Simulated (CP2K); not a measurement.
The C K edge of 1,3-dithiolane was computed by TDDFT (CP2K XAS_TDP, aug-cc-pVDZ, TDA) at these levels: PBE, PBEh(45%) and PBEh(45%) + GW2X. The first three lines of C1 (bonded to C, S and 2 H) with a strength over 0.0015, energy in eV and strength:

```csv
run,first,second,third
1,283.83 (0.039),284.90 (0.016),285.42 (0.022)
2,289.37 (0.039),290.44 (0.015),290.96 (0.022)
3,269.42 (0.004),270.62 (0.003),270.75 (0.003)
```

Question: Which run is which?

Run 1: PBEh(45%) (45 % exact exchange). Run 2: PBEh(45%) + GW2X (45 % exact exchange). Run 3: PBE (0 % exact exchange). Self-interaction lifts the core level, so the uncorrected lines rise with the share of exact exchange. The GW2X run keeps the spacings of its parent: 1.07 eV between the first two lines in run 2, 1.07 eV in run 1. Its shift is +5.54 eV, since the Kohn–Sham level at this share of exchange lies that far above the quasiparticle level.

Measured cost of the runs behind these results (CP2K, core-level spectrum, C3H6S2, 11 atoms, basis aug-cc-pVDZ), all on 2 threads of Arm Neoverse V1, shared host:

| level | runs | wall time |
| --- | --- | --- |
| PBEh(45%), all-electron | 2 | 38 to 84 s each |
| PBE, all-electron | 1 | 53 s |

[Banner, clock and machine lines of the logs are left out without a mark of their own.]

[Logs are printed without paths, hosts, clocks, repeated set-up lines and the standing remarks that a program may print on its own settings, such as how far it seeks lower states.]

[Hosts, paths, dates, database ids (printed as entryN), source tags and the programs' standing remarks are cut or masked in the printed files.]
